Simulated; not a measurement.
# Simulated STM of Ag(110)-(1x2)-Si surface alloy, part 2 of 3

Wanted: filled- and empty-state images of Ag(110)-(1x2)-Si surface alloy.

Plane-wave DFT, PBE-D3(BJ), built-in PAW (the session's first sound run).

So far, work function, upper face (eV): step 2 (relaxation) 4.34.

## 3. Images and spectra

This step: plane-wave DFT, PBE-D3(BJ), built-in PAW; Tersoff-Hamann images.

In the Tersoff-Hamann model the current follows the density of the states between the Fermi level and the bias, at the tip's place. That density is a faint tail, so the mesh is dense, empty bands are added and converged tightly, and narrow windows give the spectrum.

The input, input.yaml:

```yaml
crystal:
  lattice:
    - [8.18, 0.0, 0.0]
    - [0.0, 2.8920667351, 0.0]
    - [0.0, 0.0, 23.0841334701]
  atoms:
    - { symbol: Ag, position: [0.0, 0.0, 0.3682182834] }
    - { symbol: Ag, position: [0.5, 0.0, 0.3682182834] }
    - { symbol: Ag, position: [0.25, 0.5, 0.4308601568] }
    - { symbol: Ag, position: [0.75, 0.5, 0.4308601568] }
    - { symbol: Ag, position: [0.0, 0.0, 0.4940103007] }
    - { symbol: Ag, position: [0.5, 0.0, 0.4917380052] }
    - { symbol: Ag, position: [0.255434819, 0.5, 0.5602535795] }
    - { symbol: Ag, position: [0.744565181, 0.5, 0.5602535795] }
    - { symbol: Ag, position: [0.0, 0.0, 0.6162550406] }
    - { symbol: Si, position: [0.5, 0.0, 0.604584945] }
kpoints:
  mp_grid: { grid: [8, 20, 1] }
hamiltonian:
  xc: pbe
  dispersion: d3bj
scf:
  occupations: { method: fermi_dirac, width: 0.05 }
  convergence: { dr2_threshold: 1.0e-09 }
  n_extra_bands: 22
efield:
  axis: 3
  dipole_correction: true
  ramp_position: 0.97
  ramp_width: 0.06
output:
  band_densities:
    - { e_range: [-0.3, 0] }
    - { e_range: [-1.0, 0] }
    - { e_range: [-2.0, 0] }
    - { e_range: [0, 0.3] }
    - { e_range: [0, 1.0] }
    - { e_range: [0, 2.0] }
    - { e_range: [-2.0, -1.8] }
    - { e_range: [-1.8, -1.6] }
    - { e_range: [-1.6, -1.4] }
    - { e_range: [-1.4, -1.2] }
    - { e_range: [-1.2, -1.0] }
    - { e_range: [-1.0, -0.8] }
    - { e_range: [-0.8, -0.6] }
    - { e_range: [-0.6, -0.4] }
    - { e_range: [-0.4, -0.2] }
    - { e_range: [-0.2, 0.0] }
    - { e_range: [0.0, 0.2] }
    - { e_range: [0.2, 0.4] }
    - { e_range: [0.4, 0.6] }
    - { e_range: [0.6, 0.8] }
    - { e_range: [0.8, 1.0] }
    - { e_range: [1.0, 1.2] }
    - { e_range: [1.2, 1.4] }
    - { e_range: [1.4, 1.6] }
    - { e_range: [1.6, 1.8] }
    - { e_range: [1.8, 2.0] }
  band_residual_tolerance: 0.0001
  dos: { projected: true, e_range: [-5, 4] }
  write_potential: true
  write_density: true
  volumetric_format: npy
```

Run with:

```sh
> dft run input.yaml --threads 4 --pin off --max-ram 6144MiB --backend cpu --events-out ev --progress --plain --runs-dir out
```

Numbers of over 12 decimals in the logs are rounded to 6 here.

The log of the run:

```text
[...]
Crystal: 10 atoms, lattice volume = 546.104 Å³
Basis set: ecut = 420 eV, 10683 PW (Γ)
Bands: 110, of which v1, the nominal top of the filled ones, is band 88 counted from 1 (87 counted from 0)
Symmetry: 4 space group operations
[...]
k-points: 55 of 160
[...]
SCF iter   1: F=—  HF=-68951.512034 eV  |F-HF|=—  |Δ(HF+E_count)|=         —  Δρ=1.28e-3  dr2=4.08e-2  ethr=1.77e-3  p=-0.043 e·Å  D=-1.42e-2 V/Å  ΔV_dip=0.33 eV  dr2_dipole=7.36e-3  V_vac-E_F(+/−)=4.32/4.00 eV  ⟨swp⟩=7.6  Hψ=26096  notcnv=0  defer=358
[...]
SCF iter  10: F=-68951.524035 eV  HF=-68951.524035 eV  |F-HF|=1.16e-10  |Δ(HF+E_count)|=   5.40e-9  Δρ=2.56e-7  dr2=3.95e-10  ethr=1.00e-12  p=-0.031 e·Å  D=-1.02e-2 V/Å  ΔV_dip=0.24 eV  dr2_dipole=1.34e-12  V_vac-E_F(+/−)=4.32/4.08 eV  ⟨swp⟩=20.8  Hψ=28206  notcnv=0
SCF 1 converged in 10 iterations: F = -68951.524035 eV  dr2 = 3.95e-10
[...]
SCF converged after 10 iterations
Free energy (F): -68951.524035 eV
[...]
Internal energy: -68951.494080 eV  (E = F + TS)
E sigma→0 (E₀):  -68951.509058 eV
Entropy (-TS):   -0.029955 eV (-2.995 meV/atom)
Fermi energy:    2.299838 eV
Dipole field:    D = -0.010247 V/Å  (p = -0.030926 e·Å, saw-weighted, corrected)
Work function:   Φ+ = 4.3165 eV   Φ− = 4.0799 eV
[...]
--- Band table (eV; the first three rows and the last of 55) ---
  k-point 0: bands = [... 84 lower, -0.6167, -0.4107, -0.0065, 0.3778, 1.7998, 2.1086, 2.9270, 3.6704, ... 18 higher]
  k-point 1: bands = [... 84 lower, -0.6322, -0.2711, 0.0695, 0.4739, 1.8424, 2.2286, 2.9744, 3.7366, ... 18 higher]
  k-point 2: bands = [... 84 lower, -0.5370, -0.0884, 0.3098, 0.7177, 1.9670, 2.5539, 3.1121, 3.9298, ... 18 higher]
  k-point 54: bands = [... 84 lower, 2.3139, 2.5838, 2.7447, 3.3778, 3.5470, 3.7198, 4.6986, 5.1674, ... 18 higher]
--- Band densities, each state counted as filled ---
  window                                       electrons  max residual (eV)  cut levels
  e_range: [-0.3, 0]                            0.950000             3.7e-6           0
  e_range: [-1, 0]                              3.037500             3.7e-6           0
  e_range: [-2, 0]                              6.050000             3.7e-6           0
  e_range: [0, 0.3]                             1.087500             3.4e-5           0
  e_range: [0, 1]                               3.450000             5.0e-5           0
  e_range: [0, 2]                               7.200000             5.0e-5           0
  e_range: [-2, -1.8]                           0.787500             1.1e-6           0
  e_range: [-1.8, -1.6]                         0.387500             1.1e-6           0
  e_range: [-1.6, -1.4]                         0.600000             1.1e-6           0
  e_range: [-1.4, -1.2]                         0.537500             1.1e-6           0
  e_range: [-1.2, -1]                           0.700000             1.0e-6           0
  e_range: [-1, -0.8]                           0.500000             1.1e-6           0
  e_range: [-0.8, -0.6]                         0.462500             2.8e-6           0
  e_range: [-0.6, -0.4]                         0.675000             2.6e-6           0
  e_range: [-0.4, -0.2]                         0.662500             2.7e-6           0
  e_range: [-0.2, 0]                            0.737500             3.7e-6           0
  e_range: [0, 0.2]                             0.625000             3.3e-5           0
  e_range: [0.2, 0.4]                           0.737500             3.4e-5           0
  e_range: [0.4, 0.6]                           0.800000             4.9e-5           0
  e_range: [0.6, 0.8]                           0.500000             4.9e-5           0
  e_range: [0.8, 1]                             0.787500             5.0e-5           0
  e_range: [1, 1.2]                             0.662500             2.6e-5           0
  e_range: [1.2, 1.4]                           0.925000             3.3e-5           0
  e_range: [1.4, 1.6]                           0.675000             2.7e-5           0
  e_range: [1.6, 1.8]                           0.987500             3.3e-5           0
  e_range: [1.8, 2]                             0.500000             2.6e-5           0
```

Run time: 1.9 min. Hardware: 4 threads of Intel Xeon Platinum 8259CL at 2.50GHz (Skylake/Cascade Lake), shared host; peak memory 3.7 GiB; 7.4 min of CPU time.

This step gave:

```yaml
energy_at_zero_smearing: -68951.5091 eV
work_function_upper_face: 4.316 eV
work_function_lower_face: 4.080 eV
dipole_along_the_normal: -0.03093 e·Å
decay_constant_at_minus_0p3_v: 1.154 Å⁻¹
decay_constant_at_minus_1_v: 1.208 Å⁻¹
decay_constant_at_minus_2_v: 1.230 Å⁻¹
decay_constant_at_plus_0p3_v: 1.139 Å⁻¹
decay_constant_at_plus_1_v: 1.046 Å⁻¹
decay_constant_at_plus_2_v: 0.9654 Å⁻¹
step_between_the_vacuum_levels: 0.2365 eV
```

Tip height over the top atom over a1 and a2. Constant current at the density 7.796e-04 e/Å^3, sample bias +1 V.

Ten even steps from '0' (1.97 Å) to '9' (2.82 Å):
```
999875421235677877653212457899
999875421235677777653212457899
999875321134667776643112357899
999875321124567776542112357899
999875320124566766542102357899
999875310023456665432001357899
998865310013455655431001356889
998865310012345554321001356889
998865310002345554320001356889
998865310002345554320001356889
998865310002345554320001356889
998865310012345554321001356889
998865310013455655431001356889
999875310023456665432001357899
999875320124566766542102357899
999875321124567776542112357899
999875321134667776643112357899
999875421235677777653212457899
999875421235677877653212457899
999875421235677877653212457899
```
Columns: a1 from 0 to 0.967; rows upwards: a2 from 0 to 0.95.

Tip height over the top atom over a1 and a2. Constant current at the density 3.494e-05 e/Å^3, sample bias +1 V.

Values in Å, 12 rows by 16 columns, each cell a mean:
```
4.25 4.20 4.10 3.97 3.85 3.81 3.85 3.91 3.92 3.88 3.83 3.81 3.90 4.03 4.16 4.23
4.25 4.20 4.10 3.97 3.84 3.80 3.84 3.90 3.91 3.87 3.82 3.81 3.89 4.03 4.16 4.23
4.25 4.20 4.10 3.96 3.84 3.79 3.83 3.88 3.89 3.86 3.81 3.80 3.89 4.03 4.16 4.23
4.24 4.20 4.10 3.96 3.83 3.78 3.81 3.86 3.87 3.84 3.79 3.79 3.89 4.03 4.15 4.23
4.24 4.20 4.10 3.96 3.83 3.77 3.80 3.84 3.85 3.82 3.78 3.78 3.88 4.03 4.15 4.23
4.24 4.20 4.10 3.96 3.82 3.77 3.79 3.83 3.85 3.82 3.77 3.78 3.88 4.03 4.15 4.23
4.24 4.20 4.10 3.96 3.83 3.77 3.79 3.84 3.85 3.82 3.77 3.78 3.88 4.03 4.15 4.23
4.24 4.20 4.10 3.96 3.83 3.78 3.81 3.85 3.86 3.83 3.79 3.79 3.88 4.03 4.15 4.23
4.24 4.20 4.10 3.96 3.83 3.79 3.82 3.87 3.88 3.85 3.80 3.80 3.89 4.03 4.15 4.23
4.25 4.20 4.10 3.97 3.84 3.80 3.84 3.89 3.90 3.87 3.82 3.81 3.89 4.03 4.16 4.23
4.25 4.20 4.10 3.97 3.84 3.81 3.85 3.90 3.92 3.88 3.83 3.81 3.89 4.03 4.16 4.23
4.25 4.20 4.10 3.97 3.85 3.81 3.86 3.91 3.92 3.89 3.83 3.82 3.90 4.03 4.16 4.23
```
Columns: a1 from 0 to 0.967; rows upwards: a2 from 0 to 0.95.

Tip height over the top atom over a1 and a2. Constant current at the density 1.286e-05 e/Å^3, sample bias -1 V.

Values in Å, 12 rows by 16 columns, each cell a mean:
```
4.18 4.14 4.04 3.91 3.83 3.86 3.96 4.03 4.04 4.00 3.91 3.84 3.85 3.97 4.09 4.17
4.18 4.14 4.03 3.91 3.83 3.86 3.95 4.02 4.04 4.00 3.91 3.83 3.85 3.97 4.09 4.16
4.18 4.13 4.03 3.90 3.82 3.85 3.94 4.02 4.03 3.99 3.90 3.83 3.85 3.96 4.08 4.16
4.18 4.13 4.03 3.90 3.82 3.84 3.93 4.01 4.02 3.98 3.89 3.82 3.84 3.96 4.08 4.16
4.18 4.13 4.03 3.90 3.81 3.84 3.93 4.00 4.02 3.97 3.89 3.81 3.84 3.96 4.08 4.16
4.17 4.13 4.02 3.89 3.81 3.84 3.93 4.00 4.01 3.97 3.88 3.81 3.84 3.95 4.08 4.16
4.18 4.13 4.03 3.90 3.81 3.84 3.93 4.00 4.01 3.97 3.88 3.81 3.84 3.96 4.08 4.16
4.18 4.13 4.03 3.90 3.82 3.84 3.93 4.00 4.02 3.98 3.89 3.82 3.84 3.96 4.08 4.16
4.18 4.13 4.03 3.90 3.82 3.85 3.94 4.01 4.03 3.98 3.90 3.82 3.85 3.96 4.08 4.16
4.18 4.13 4.03 3.91 3.83 3.86 3.95 4.02 4.04 3.99 3.91 3.83 3.85 3.96 4.09 4.16
4.18 4.14 4.03 3.91 3.83 3.86 3.95 4.03 4.04 4.00 3.91 3.83 3.85 3.97 4.09 4.17
4.18 4.14 4.04 3.91 3.83 3.87 3.96 4.03 4.05 4.00 3.91 3.84 3.85 3.97 4.09 4.17
```
Columns: a1 from 0 to 0.967; rows upwards: a2 from 0 to 0.95.

Tip height over the top atom over a1 and a2. Constant current at the density 7.080e-04 e/Å^3, sample bias -2 V.

Ten even steps from '0' (2.14 Å) to '9' (2.77 Å):
```
999864311234677877643211346899
999864311134677777643111346899
998764311134567776543111346789
998764210124567776542101246789
998764210124566766542101246789
998764210123556665532101246789
998754200013456665431000245789
988754200013455655431000245788
988754200012455655421000245788
988753200012455555421000235788
988754200012455655421000245788
988754200013455655431000245788
998754200013456665431000245789
998764210123556665532101246789
998764210124566766542101246789
998764210124567776542101246789
998764311134567776543111346789
999864311134677777643111346899
999864311234677877643211346899
999865311234677877643211356899
```
Columns: a1 from 0 to 0.967; rows upwards: a2 from 0 to 0.95.

Density over a1 and a2. Constant height 4 Å over the top atom, sample bias +2 V.

Values in units of 1e-4 e/Å³, 12 rows by 16 columns, each cell a mean:
```
3.3 2.9 2.3 1.6 1.0 0.7 0.6 0.5 0.5 0.5 0.6 0.8 1.3 1.9 2.6 3.1
3.3 2.9 2.3 1.6 1.0 0.7 0.5 0.5 0.5 0.5 0.6 0.8 1.3 1.9 2.6 3.1
3.2 2.9 2.3 1.6 1.0 0.7 0.5 0.5 0.5 0.5 0.6 0.8 1.3 1.9 2.6 3.1
3.2 2.9 2.3 1.6 1.0 0.7 0.5 0.5 0.5 0.5 0.6 0.8 1.3 1.9 2.6 3.1
3.2 2.9 2.2 1.6 1.0 0.7 0.5 0.4 0.4 0.5 0.6 0.8 1.2 1.9 2.6 3.1
3.2 2.9 2.2 1.6 1.0 0.7 0.5 0.4 0.4 0.5 0.6 0.8 1.2 1.9 2.6 3.1
3.2 2.9 2.2 1.6 1.0 0.7 0.5 0.4 0.4 0.5 0.6 0.8 1.2 1.9 2.6 3.1
3.2 2.9 2.2 1.6 1.0 0.7 0.5 0.5 0.4 0.5 0.6 0.8 1.2 1.9 2.6 3.1
3.2 2.9 2.3 1.6 1.0 0.7 0.5 0.5 0.5 0.5 0.6 0.8 1.3 1.9 2.6 3.1
3.2 2.9 2.3 1.6 1.0 0.7 0.5 0.5 0.5 0.5 0.6 0.8 1.3 1.9 2.6 3.1
3.3 2.9 2.3 1.6 1.0 0.7 0.6 0.5 0.5 0.5 0.6 0.8 1.3 1.9 2.6 3.1
3.3 2.9 2.3 1.6 1.0 0.7 0.6 0.5 0.5 0.5 0.6 0.8 1.3 1.9 2.6 3.1
```
Columns: a1 from 0 to 0.967; rows upwards: a2 from 0 to 0.95.

Table of local density of states 4 A over the top atom by energy, zero at the Fermi level; values in e/(Å³ eV):

```csv
energy (eV),mean over the cell,over Si (atom 10),over Ag (atom 9)
-1.90,4.4e-6,5.3e-6,5.0e-6
-1.70,3.6e-6,5.2e-6,3.9e-6
-1.50,3.4e-6,3.9e-6,3.7e-6
-1.30,1.0e-5,5.2e-6,2.0e-5
-1.10,8.6e-6,2.8e-6,1.9e-5
-0.90,7.5e-6,6.7e-6,1.2e-5
-0.70,9.5e-6,3.9e-6,2.4e-5
-0.50,1.1e-5,1.2e-5,2.0e-5
-0.30,1.7e-5,1.8e-5,2.9e-5
-0.10,2.0e-5,3.2e-5,1.8e-5
0.10,2.1e-5,3.0e-5,2.8e-5
0.30,1.9e-5,3.2e-5,2.2e-5
0.50,2.3e-5,2.8e-5,2.9e-5
0.70,3.4e-5,1.4e-5,7.1e-5
0.90,7.7e-5,4.2e-5,1.5e-4
1.10,1.4e-4,1.3e-5,3.3e-4
1.30,1.6e-4,3.5e-5,3.7e-4
1.50,6.7e-5,1.8e-5,1.6e-4
1.70,1.5e-4,2.1e-5,3.5e-4
1.90,6.2e-5,2.5e-5,1.4e-4
```

States from -0.3 to 0 eV. Table of planar mean of the window's density by height over the top atom:

```csv
height over the top atom (Å),planar mean of the window's density (e/Å³)
1.50,0.00130
1.75,7.9e-4
2.00,4.7e-4
2.25,2.7e-4
2.50,1.6e-4
2.75,9.1e-5
3.00,5.2e-5
3.25,3.0e-5
3.50,1.7e-5
3.75,9.5e-6
4.00,5.3e-6
4.25,3.0e-6
4.50,1.7e-6
4.75,9.3e-7
5.00,5.2e-7
5.25,2.9e-7
5.50,1.6e-7
5.75,9.1e-8
6.00,5.1e-8
6.25,2.9e-8
6.50,1.6e-8
6.75,8.9e-9
7.00,4.9e-9
```

Projected DOS per atom over height of the atomic layer and energy from the Fermi level. Layers: Ag2 Ag2 Ag2 Ag2 SiAg from below.

Ten even steps from '_' (0.05 states/eV) to '@' (4.73 states/eV), each cell a mean:
```
__________
__________
__________
__________
__________
__________
__________
__________
__________
________..
________..
__________
__________
__________
________..
__________
..__..__..
@@@@++--==
@@**++==++
@@++**==++
##******==
####**%%--
```
Columns: height of the atomic layer (Å) from 8.5 to 14.1 (not evenly spaced); rows upwards: energy from the Fermi level (eV) from -4.97 to 3.92.

Band density in the ca plane at fractional y = 0.000, with atoms of Ag and Si within 0.2 Å of it.

Ten steps, logarithmic in the rise over the least value, from '0' (0.00 × 1e-2 Å⁻³) to '9' (3.93 × 1e-2 Å⁻³), each cell a mean:
```
01124566786334568864334676554321000000000000
00123556554334555554333555554210000000000000
00123455554444555544433445543210000000000000
00123345555444555554443444432110000000000000
00112344555444555444443333322100000000000000
00122344555444454444334443321100000000000000
00123345555444444443444544432110000000000000
01123455555444444444456666543210000000000000
01234565554444446544667777754311000000000000
01234565665345568864677678865321000000000000
01235666886345689985787568875421000000000000
01234665776345679974687668875321000000000000
01234565554344557655677777764321000000000000
01123455554444445544566666654210000000000000
01123445555444444444445555432210000000000000
00122344555444444443344444322100000000000000
00112344555444555444433333321100000000000000
00122344555444555544443343332100000000000000
00123455554444555544433444433210000000000000
00123455554444555444433445543210000000000000
00124566675334567764334666554311000000000000
01124566886334578875334787554321000000000000
```
Columns run along c (16.0 Å, from fractional 0.24 to 0.93 of the cell), rows up along a (8.2 Å). Atoms in or near the plane, at fractional coordinates: Ag at (0.37, 0.00), Ag at (0.37, 0.50), Ag at (0.49, 0.00), Ag at (0.49, 0.50), Ag at (0.62, 0.00), Si at (0.60, 0.50).

Band density in the ca plane at fractional y = 0.000, with atoms of Ag and Si within 0.2 Å of it.

Ten steps, logarithmic in the rise over the least value, from '0' (0.00 Å⁻³) to '9' (0.12 Å⁻³), each cell a mean:
```
01134566887444678875435787665321000000000000
01124566555444556655444566654321000000000000
00123455554444555555444455553210000000000000
00122345555555555555555555443210000000000000
00112344455555555555555544332100000000000000
00112334455555554455555554332100000000000000
00112344555555544445556655432100000000000000
00122345555444445555566776643210000000000000
00123455554444456655677888764310000000000000
00123555675444578865677778875321000000000000
00124555886444689975677568875321000000000000
00123555786444589975677678875321000000000000
00123455554444567755677788865311000000000000
00123455554444445555667777654210000000000000
00112345555544444445566666543110000000000000
00112334455555554445555554432100000000000000
00112334455555555555555544332100000000000000
00112344555555555555555544432110000000000000
00123455555445555555544455543210000000000000
00123566554444555555444556654311000000000000
01134566776444567765444777665321000000000000
01234666997434679975435898665321000000000000
```
Columns run along c (16.0 Å, from fractional 0.24 to 0.93 of the cell), rows up along a (8.2 Å). Atoms in or near the plane, at fractional coordinates: Ag at (0.37, 0.00), Ag at (0.37, 0.50), Ag at (0.49, 0.00), Ag at (0.49, 0.50), Ag at (0.62, 0.00), Si at (0.60, 0.50).

Band density in the ca plane at fractional y = 0.000, with atoms of Ag and Si within 0.2 Å of it.

Ten steps, logarithmic in the rise over the least value, from '0' (0.00 Å⁻³) to '9' (0.23 Å⁻³), each cell a mean:
```
00124566887444579975445798664321000000000000
00123566665444556655444566654310000000000000
00123455554444455555444455543210000000000000
00012344554444444455544444432110000000000000
00012234444555444445555444332100000000000000
00011233444555444445555554332100000000000000
00012234444444444445555655432100000000000000
00012345554444444555566776543210000000000000
00112455554444455555667888754210000000000000
00123456776444578865677778865310000000000000
00123456896444589975676568875310000000000000
00123456886444589975677678875310000000000000
00123456665444567765677788764310000000000000
00012345554444455555567777653210000000000000
00012344444444444445556666542100000000000000
00011234444455444445555554432100000000000000
00011234444555444445555544322100000000000000
00012334444445444445554444432100000000000000
00112345554444444555444455443210000000000000
00123456554444455555444556554210000000000000
00123566776444568865445787654311000000000000
00124567997544689986446898664321000000000000
```
Columns run along c (16.0 Å, from fractional 0.24 to 0.93 of the cell), rows up along a (8.2 Å). Atoms in or near the plane, at fractional coordinates: Ag at (0.37, 0.00), Ag at (0.37, 0.50), Ag at (0.49, 0.00), Ag at (0.49, 0.50), Ag at (0.62, 0.00), Si at (0.60, 0.50).

By hand: a state at energy E under a flat barrier decays with κ = 0.512 √(barrier in eV) Å⁻¹. For the window at +0.3 V the mean barrier is 4.32 − (+0.15) = 4.17 eV, so κ = 1.05 Å⁻¹ for states at the zone centre; the fit gives 1.14 Å⁻¹. It is larger, as for states with momentum along the surface, which decay faster.

Over the biases and setpoints the corrugation runs from 0.34 to 1.3 Å.

(Continued in part 3 of 3.)

[Logs are printed without paths, hosts, clocks, repeated set-up lines and the standing remarks that a program may print on its own settings, such as how far it seeks lower states.]

[Hosts, paths, dates, database ids (printed as entryN), source tags and the programs' standing remarks are cut or masked in the printed files.]
